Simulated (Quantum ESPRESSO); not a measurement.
# λ and ρ(T) of Ti (P6_3/mmc) from pw.x, ph.x and EPW, part 2 of 5

How strongly do phonons scatter the electrons of Ti (P6_3/mmc), and how dense must the meshes be?

Quantum ESPRESSO 7.5; DFT LDA, scalar-relativistic, plane waves, PseudoDojo 0.4.1 norm-conserving pseudopotentials.

So far. Step 2 (Relaxation): The volume ends at 16.10 Å³ an atom, -8.7 % from the start. Step 3 (Ground state): The Fermi level lies at 14.31 eV and the pressure is 0.005 GPa.

**4. Phonons on the coarse mesh**

ph.x gives the dynamical matrices and the changes of the potential on a coarse q mesh, which EPW interpolates.

Contents of ph.in:

```
phonons
&INPUTPH
  prefix       = 'x'
  outdir       = './tmp'
  tr2_ph       = 1.0d-14
  fildyn       = 'x.dyn'
  fildvscf     = 'dvscf'
  ldisp        = .true.
  nq1          = 3
  nq2          = 3
  nq3          = 2
  alpha_mix(1) = 0.5
  amass(1)     = 47.867
/
```

Launch:

```console
$ OMP_NUM_THREADS=1 mpirun -n 8 ph.x -nk 8 -in ph.in > ph.out
```

The program printed:

```text
[banner, memory and clock lines left out]
Program PHONON v.7.5

     ./tmp/x.save/

     IMPORTANT: XC functional enforced from input :
     Exchange-correlation= PW
                           (   1   4   0   0   0   0   0)
     Any further DFT definition will be discarded
     Please, verify this is what you really want

     G-vector sticks info

     Reading collected, re-writing distributed wavefunctions in ./tmp/

     Dynamical matrices for ( 3, 3, 2)  uniform grid of q-points
     (   6 q-points):
       N         xq(1)         xq(2)         xq(3)
       1   0.000000000   0.000000000   0.000000000
       2   0.000000000   0.000000000  -0.317226967
       3   0.000000000   0.384900178   0.000000000
       4   0.000000000   0.384900178  -0.317226967
       5   0.333333333   0.577350267   0.000000000
       6   0.333333333   0.577350267  -0.317226967

     Number and degeneracy of irreps per q-point
       N         xq(1)         xq(2)         xq(3)   N irreps
       1   0.000000000   0.000000000   0.000000000       4
        1   2   1   2
       2   0.000000000   0.000000000  -0.317226967       2
        2   4
       3   0.000000000   0.384900178   0.000000000       6
     No degeneracy
       4   0.000000000   0.384900178  -0.317226967       6
     No degeneracy
       5   0.333333333   0.577350267   0.000000000       4
        1   2   2   1
       6   0.333333333   0.577350267  -0.317226967       3
        2   2   2

     Saving dvscf to file. Distribute only q points, not irreducible representations.

     Calculation of q =    0.0000000   0.0000000   0.0000000

Possibly too few bands at point    4   0.00000   0.00000  -0.31723

     phonons

     bravais-lattice index     =            0
     lattice parameter (alat)  =       5.4199  a.u.
     unit-cell volume          =     217.3238 (a.u.)^3
     number of atoms/cell      =            2
     number of atomic types    =            1
     kinetic-energy cut-off    =      84.0000  Ry
     charge density cut-off    =     336.0000  Ry
     convergence threshold     =      1.0E-14
     beta                      =       0.5000
     number of iterations used =            4
     Exchange-correlation= PW
                           (   1   4   0   0   0   0   0)

     celldm(1)=    5.41991  celldm(2)=    0.00000  celldm(3)=    0.00000
     celldm(4)=    0.00000  celldm(5)=    0.00000  celldm(6)=    0.00000

     crystal axes: (cart. coord. in units of alat)
               a(1) = (  1.0000  0.0000  0.0000 )
               a(2) = ( -0.5000  0.8660  0.0000 )
               a(3) = (  0.0000  0.0000  1.5762 )

     reciprocal axes: (cart. coord. in units 2 pi/alat)
               b(1) = (  1.0000  0.5774 -0.0000 )
               b(2) = (  0.0000  1.1547  0.0000 )
               b(3) = (  0.0000 -0.0000  0.6345 )

     Atoms inside the unit cell:

     Cartesian axes

     site n.  atom      mass           positions (alat units)
        1  Ti     47.8670   tau(    1) = (   -0.00000    0.57735    0.39404  )
        2  Ti     47.8670   tau(    2) = (    0.50000    0.28868    1.18212  )

     Computing dynamical matrix for
                    q = (   0.0000000   0.0000000   0.0000000 )

     25 Sym.Ops. (with q -> -q+G )

     G cutoff =  250.0138  (  22573 G-vectors)     FFT grid: ( 32, 32, 50)

     number of k points=    48  Marzari-Vanderbilt smearing, width (Ry)=  0.0200

     PseudoPot. # 1 for Ti read from file:
     ./pseudo/Ti.upf
     Pseudo is Norm-conserving + core correction, Zval = 12.0
     Using radial grid of 1568 points,  6 beta functions with:
                l(1) =   0
                l(2) =   0
                l(3) =   1
                l(4) =   1
                l(5) =   2
                l(6) =   2

     Mode symmetry, D_6h(6/mmm) point group:

     Atomic displacements:
     There are    4 irreducible representations

     Representation     1      1 modes -  To be done

     Representation     2      2 modes -  To be done

     Representation     3      1 modes -  To be done

     Representation     4      2 modes -  To be done

     Alpha used in Ewald sum =   2.8000

     Representation #   1 mode #   1

     Self-consistent Calculation

     Pert. #  1: Fermi energy shift (Ry) =    -5.7824E-19     9.7958E-40

      thresh= 1.000E-02 alpha_mix =  0.500 |ddv_scf|^2 =  5.044E-04

     Pert. #  1: Fermi energy shift (Ry) =    -5.7824E-19     2.4489E-40

      thresh= 2.246E-03 alpha_mix =  0.500 |ddv_scf|^2 =  2.844E-04

     Pert. #  1: Fermi energy shift (Ry) =    -1.8070E-20     1.2245E-40

      thresh= 1.686E-03 alpha_mix =  0.500 |ddv_scf|^2 =  8.372E-08

     Pert. #  1: Fermi energy shift (Ry) =    -3.6140E-20     4.7831E-43

      thresh= 2.893E-05 alpha_mix =  0.500 |ddv_scf|^2 =  2.785E-09

     Pert. #  1: Fermi energy shift (Ry) =     3.6140E-20     2.3915E-43

      thresh= 5.277E-06 alpha_mix =  0.500 |ddv_scf|^2 =  5.334E-11

     Pert. #  1: Fermi energy shift (Ry) =     3.6140E-20     3.7368E-45

      thresh= 7.303E-07 alpha_mix =  0.500 |ddv_scf|^2 =  1.321E-12

     Pert. #  1: Fermi energy shift (Ry) =     3.6140E-20    -1.4947E-44

      thresh= 1.149E-07 alpha_mix =  0.500 |ddv_scf|^2 =  2.141E-15

     End of self-consistent calculation

     Convergence has been achieved

     Representation #   2 modes #   2   3

     Self-consistent Calculation

     Pert. #  1: Fermi energy shift (Ry) =    -1.4908E-18    -9.7958E-40
     Pert. #  2: Fermi energy shift (Ry) =    -9.1254E-19     4.4081E-39

      thresh= 1.000E-02 alpha_mix =  0.500 |ddv_scf|^2 =  5.422E-06

     Pert. #  1: Fermi energy shift (Ry) =    -1.0842E-19     1.5306E-41
     Pert. #  2: Fermi energy shift (Ry) =     2.5298E-19     2.6020E-40

      thresh= 2.328E-04 alpha_mix =  0.500 |ddv_scf|^2 =  4.384E-08

     Pert. #  1: Fermi energy shift (Ry) =    -1.8070E-20    -1.5306E-41
     Pert. #  2: Fermi energy shift (Ry) =     2.8912E-19    -7.6530E-41

      thresh= 2.094E-05 alpha_mix =  0.500 |ddv_scf|^2 =  3.316E-09

     Pert. #  1: Fermi energy shift (Ry) =    -1.9877E-19    -2.3915E-43
     Pert. #  2: Fermi energy shift (Ry) =     1.3553E-19    -4.0656E-42

      thresh= 5.758E-06 alpha_mix =  0.500 |ddv_scf|^2 =  3.188E-11

     Pert. #  1: Fermi energy shift (Ry) =    -9.0350E-20     2.9894E-43
[...]
thresh= 5.646E-07 alpha_mix =  0.500 |ddv_scf|^2 =  4.596E-13

[...]
thresh= 6.779E-08 alpha_mix =  0.500 |ddv_scf|^2 =  9.513E-15

     End of self-consistent calculation

     Convergence has been achieved

     Representation #   3 mode #   4

     Self-consistent Calculation

[...]
thresh= 1.000E-02 alpha_mix =  0.500 |ddv_scf|^2 =  1.759E-05

[...]
Representation #   3 modes #   4   5

     Self-consistent Calculation

[...]
End of self-consistent calculation

     Convergence has been achieved

     Representation #   4 mode #   6

     Self-consistent Calculation

[...]
End of self-consistent calculation

     Convergence has been achieved

     Number of q in the star =    2
     List of q in the star:
          1   0.333333333   0.577350267   0.000000000
          2  -0.333333333  -0.577350267   0.000000000

     Diagonalizing the dynamical matrix

     q = (    0.333333333   0.577350267   0.000000000 )

 **************************************************************************
     freq (    1) =       5.367294 [THz] =     179.033664 [cm-1]
     freq (    2) =       5.367294 [THz] =     179.033664 [cm-1]
     freq (    3) =       6.173702 [THz] =     205.932530 [cm-1]
     freq (    4) =       6.173703 [THz] =     205.932553 [cm-1]
     freq (    5) =       6.682644 [THz] =     222.909018 [cm-1]
     freq (    6) =       8.903690 [THz] =     296.995124 [cm-1]
 **************************************************************************

     Calculation of q =    0.3333333   0.5773503  -0.3172270

     G-vector sticks info

     Title:
     phonons

     bravais-lattice index     =            0
     lattice parameter (alat)  =       5.4199  a.u.
     unit-cell volume          =     217.3238 (a.u.)^3
     number of atoms/cell      =            2
     number of atomic types    =            1
     number of electrons       =        24.00
     number of Kohn-Sham states=           16
     kinetic-energy cutoff     =      84.0000  Ry
     charge density cutoff     =     336.0000  Ry
     Exchange-correlation= PW
                           (   1   4   0   0   0   0   0)

     celldm(1)=   5.419912  celldm(2)=   0.000000  celldm(3)=   0.000000
     celldm(4)=   0.000000  celldm(5)=   0.000000  celldm(6)=   0.000000

     crystal axes: (cart. coord. in units of alat)
               a(1) = (   1.000000   0.000000   0.000000 )
               a(2) = (  -0.500000   0.866025   0.000000 )
               a(3) = (   0.000000   0.000000   1.576159 )

     reciprocal axes: (cart. coord. in units 2 pi/alat)
               b(1) = (  1.000000  0.577350 -0.000000 )
               b(2) = (  0.000000  1.154701  0.000000 )
               b(3) = (  0.000000 -0.000000  0.634454 )

     PseudoPot. # 1 for Ti read from file:
     ./pseudo/Ti.upf
     Pseudo is Norm-conserving + core correction, Zval = 12.0
     Using radial grid of 1568 points,  6 beta functions with:
                l(1) =   0
                l(2) =   0
                l(3) =   1
                l(4) =   1
                l(5) =   2
                l(6) =   2

     atomic species   valence    mass     pseudopotential
     Ti               12.00    47.86700     Ti( 1.00)

     24 Sym. Ops., with inversion, found

   Cartesian axes

     site n.     atom                  positions (alat units)
         1        Ti     tau(   1) = (  -0.0000000   0.5773503   0.3940396  )
         2        Ti     tau(   2) = (   0.5000000   0.2886751   1.1821189  )

     number of k points=   152  Marzari-Vanderbilt smearing, width (Ry)=  0.0200

     Number of k-points >= 100: set verbosity='high' to print them.

     Dense  grid:    22573 G-vectors     FFT dimensions: (  32,  32,  50)

     The potential is recalculated from file :
     ./tmp/_ph0/x.q_6/x.save/charge-density

     Starting wfcs are   20 atomic wfcs

     Band Structure Calculation
     Davidson diagonalization with overlap

     ethr =  4.17E-11,  avg # of iterations = 20.3

     End of band structure calculation

     Number of k-points >= 100: set verbosity='high' to print the bands.

     the Fermi energy is    14.3085 ev

     Writing config to output data dir ./tmp/_ph0/x.q_6/x.save/ :
     XML data file

Possibly too few bands at point    7   0.00000   0.00000  -0.31723

     phonons

     bravais-lattice index     =            0
     lattice parameter (alat)  =       5.4199  a.u.
     unit-cell volume          =     217.3238 (a.u.)^3
     number of atoms/cell      =            2
     number of atomic types    =            1
     kinetic-energy cut-off    =      84.0000  Ry
     charge density cut-off    =     336.0000  Ry
     convergence threshold     =      1.0E-14
     beta                      =       0.5000
     number of iterations used =            4
     Exchange-correlation= PW
                           (   1   4   0   0   0   0   0)

     celldm(1)=    5.41991  celldm(2)=    0.00000  celldm(3)=    0.00000
     celldm(4)=    0.00000  celldm(5)=    0.00000  celldm(6)=    0.00000

     crystal axes: (cart. coord. in units of alat)
               a(1) = (  1.0000  0.0000  0.0000 )
               a(2) = ( -0.5000  0.8660  0.0000 )
               a(3) = (  0.0000  0.0000  1.5762 )

     reciprocal axes: (cart. coord. in units 2 pi/alat)
               b(1) = (  1.0000  0.5774 -0.0000 )
               b(2) = (  0.0000  1.1547  0.0000 )
               b(3) = (  0.0000 -0.0000  0.6345 )

     Atoms inside the unit cell:

     Cartesian axes

     site n.  atom      mass           positions (alat units)
        1  Ti     47.8670   tau(    1) = (   -0.00000    0.57735    0.39404  )
        2  Ti     47.8670   tau(    2) = (    0.50000    0.28868    1.18212  )

     Computing dynamical matrix for
                    q = (   0.3333333   0.5773503  -0.3172270 )

     12 Sym.Ops. (no q -> -q+G )

     G cutoff =  250.0138  (  22573 G-vectors)     FFT grid: ( 32, 32, 50)

     number of k points=   152  Marzari-Vanderbilt smearing, width (Ry)=  0.0200

     PseudoPot. # 1 for Ti read from file:
     ./pseudo/Ti.upf
     Pseudo is Norm-conserving + core correction, Zval = 12.0
     Using radial grid of 1568 points,  6 beta functions with:
                l(1) =   0
                l(2) =   0
                l(3) =   1
                l(4) =   1
                l(5) =   2
                l(6) =   2

     Atomic displacements:
     There are    3 irreducible representations

     Representation     1      2 modes -  To be done

     Representation     2      2 modes -  To be done

     Representation     3      2 modes -  To be done

     Alpha used in Ewald sum =   2.8000

     Representation #   1 modes #   1   2

     Self-consistent Calculation

[...]
End of self-consistent calculation

     Convergence has been achieved

     Representation #   2 modes #   3   4

     Self-consistent Calculation

[...]
thresh= 3.986E-08 alpha_mix =  0.500 |ddv_scf|^2 =  3.772E-15

     End of self-consistent calculation

     Convergence has been achieved

     Representation #   3 modes #   5   6

     Self-consistent Calculation

      thresh= 1.000E-02 alpha_mix =  0.500 |ddv_scf|^2 =  3.738E-05

      thresh= 6.114E-04 alpha_mix =  0.500 |ddv_scf|^2 =  8.177E-06

      thresh= 2.860E-04 alpha_mix =  0.500 |ddv_scf|^2 =  1.040E-08

      thresh= 1.020E-05 alpha_mix =  0.500 |ddv_scf|^2 =  8.346E-10

      thresh= 2.889E-06 alpha_mix =  0.500 |ddv_scf|^2 =  1.027E-11

      thresh= 3.205E-07 alpha_mix =  0.500 |ddv_scf|^2 =  7.717E-13

      thresh= 8.785E-08 alpha_mix =  0.500 |ddv_scf|^2 =  5.342E-15

     End of self-consistent calculation

     Convergence has been achieved

     Number of q in the star =    2
     List of q in the star:
          1   0.333333333   0.577350267  -0.317226967
          2  -0.333333333  -0.577350267   0.317226967

     Diagonalizing the dynamical matrix

     q = (    0.333333333   0.577350267  -0.317226967 )

 **************************************************************************
     freq (    1) =       1.937000 [THz] =      64.611377 [cm-1]
     freq (    2) =       1.937000 [THz] =      64.611377 [cm-1]
     freq (    3) =       7.721579 [THz] =     257.564135 [cm-1]
     freq (    4) =       7.721579 [THz] =     257.564135 [cm-1]
     freq (    5) =       8.265260 [THz] =     275.699399 [cm-1]
     freq (    6) =       8.265260 [THz] =     275.699399 [cm-1]
 **************************************************************************
```

The job ended after 14 min (8 MPI ranks of Arm Neoverse V2, shared host; 1.9 h of CPU time).

Numbers from this step:

| Quantity | Value |
| --- | --- |
| lowest frequency off the zone centre | 64.61 cm⁻¹ |
| largest magnitude of the acoustic modes at the zone centre, before the sum rule | 14.25 cm⁻¹ |

Frequencies at the irreducible wavevectors:

| q1 | q2 | q3 | star | mode 1 (cm⁻¹) | mode 2 (cm⁻¹) | mode 3 (cm⁻¹) | mode 4 (cm⁻¹) | mode 5 (cm⁻¹) | mode 6 (cm⁻¹) |
| --- | --- | --- | --- | --- | --- | --- | --- | --- | --- |
| 0 | 0 | 0 | 1 | -14.2 | -14.2 | 2.7 | 114.3 | 114.3 | 220.8 |
| 0 | 0 | 0.5 | 1 | 81.6 | 81.6 | 81.6 | 81.6 | 197.9 | 197.9 |
| 0 | 0.3333 | 0 | 6 | 84 | 108.2 | 211.9 | 214.2 | 223.2 | 250 |
| 0 | 0.3333 | 0.5 | 6 | 162.1 | 162.1 | 162.9 | 162.9 | 265 | 265 |
| 0.3333 | 0.3333 | 0 | 2 | 179 | 179 | 205.9 | 205.9 | 222.9 | 297 |
| 0.3333 | 0.3333 | 0.5 | 2 | 64.6 | 64.6 | 257.6 | 257.6 | 275.7 | 275.7 |

The lowest mode off the zone centre lies at 64.6 cm⁻¹ and the highest of all solved modes at 297 cm⁻¹, so the solved wavevectors are stable. The acoustic modes at the centre lie within 14 cm⁻¹ of zero before the sum rule is imposed.

**5. Bands for the check**

Bands on a path serve later as the test of the Wannier interpolation; inside the frozen window, points that lie on the coarse mesh match by construction, and those between them test it.

Contents of bands.in:

```
&CONTROL
  calculation = 'bands'
  prefix      = 'x'
  outdir      = './tmp'
  pseudo_dir  = './pseudo'
  verbosity   = 'high'
/
&SYSTEM
  ibrav       = 0
  nat         = 2
  ntyp        = 1
  ecutwfc     = 84.0
  occupations = 'smearing'
  smearing    = 'mv'
  degauss     = 0.02
  nbnd        = 54
/
&ELECTRONS
  conv_thr = 1.0d-10
/
ATOMIC_SPECIES
 Ti     47.8670  Ti.upf
CELL_PARAMETERS angstrom
     2.868093800    0.000000000    0.000000000
    -1.434046900    2.483842100    0.000000000
     0.000000000    0.000000000    4.520570600
ATOMIC_POSITIONS crystal
 Ti     0.333333300   0.666666700   0.250000000
 Ti     0.666666700   0.333333300   0.750000000
K_POINTS crystal
48
 0.00000000 0.00000000 0.00000000 0.02083333
 0.04545455 0.00000000 0.00000000 0.02083333
 0.09090909 0.00000000 0.00000000 0.02083333
 0.13636364 0.00000000 0.00000000 0.02083333
[the list of k-points goes on]
```

Launch:

```console
$ OMP_NUM_THREADS=1 mpirun -n 8 pw.x -nk 8 -in bands.in > bands.out
```

The program printed:

```text
[banner, memory and clock lines left out]
[...]
number of Kohn-Sham states=           54
```

Run time: 9.1 s. Hardware: 8 MPI ranks.

**6. States on the coarse mesh**

Wannier functions need the states on a full uniform k mesh, and the couplings need it to be a multiple of the q mesh.

Contents of nscf.in:

```
&CONTROL
  calculation = 'nscf'
  prefix      = 'x'
  outdir      = './tmp'
  pseudo_dir  = './pseudo'
  verbosity   = 'high'
/
&SYSTEM
  ibrav       = 0
  nat         = 2
  ntyp        = 1
  ecutwfc     = 84.0
  occupations = 'smearing'
  smearing    = 'mv'
  degauss     = 0.02
  nbnd        = 54
/
&ELECTRONS
  conv_thr = 1.0d-11
/
ATOMIC_SPECIES
 Ti     47.8670  Ti.upf
CELL_PARAMETERS angstrom
     2.868093800    0.000000000    0.000000000
    -1.434046900    2.483842100    0.000000000
     0.000000000    0.000000000    4.520570600
ATOMIC_POSITIONS crystal
 Ti     0.333333300   0.666666700   0.250000000
 Ti     0.666666700   0.333333300   0.750000000
K_POINTS crystal
486
 0.00000000 0.00000000 0.00000000 0.00205761
 0.00000000 0.00000000 0.16666667 0.00205761
 0.00000000 0.00000000 0.33333333 0.00205761
 0.00000000 0.00000000 0.50000000 0.00205761
[the list of k-points goes on]
```

Launch:

```console
$ OMP_NUM_THREADS=1 mpirun -n 8 pw.x -nk 8 -in nscf.in > nscf.out
```

The program printed:

```text
[banner, memory and clock lines left out]
[...]
number of Kohn-Sham states=           54
     the Fermi energy is    14.3085 ev
```

The job ended after 92 s (8 MPI ranks).

(Part 2 of 5 ends here.)

[The logs of pw.x and epw.x are selected lines.]

[Logs are printed without paths, hosts, clocks, repeated set-up lines and the standing remarks that a program may print on its own settings, such as how far it seeks lower states.]

[Hosts, paths, dates, database ids (printed as entryN), source tags and the programs' standing remarks are cut or masked in the printed files.]
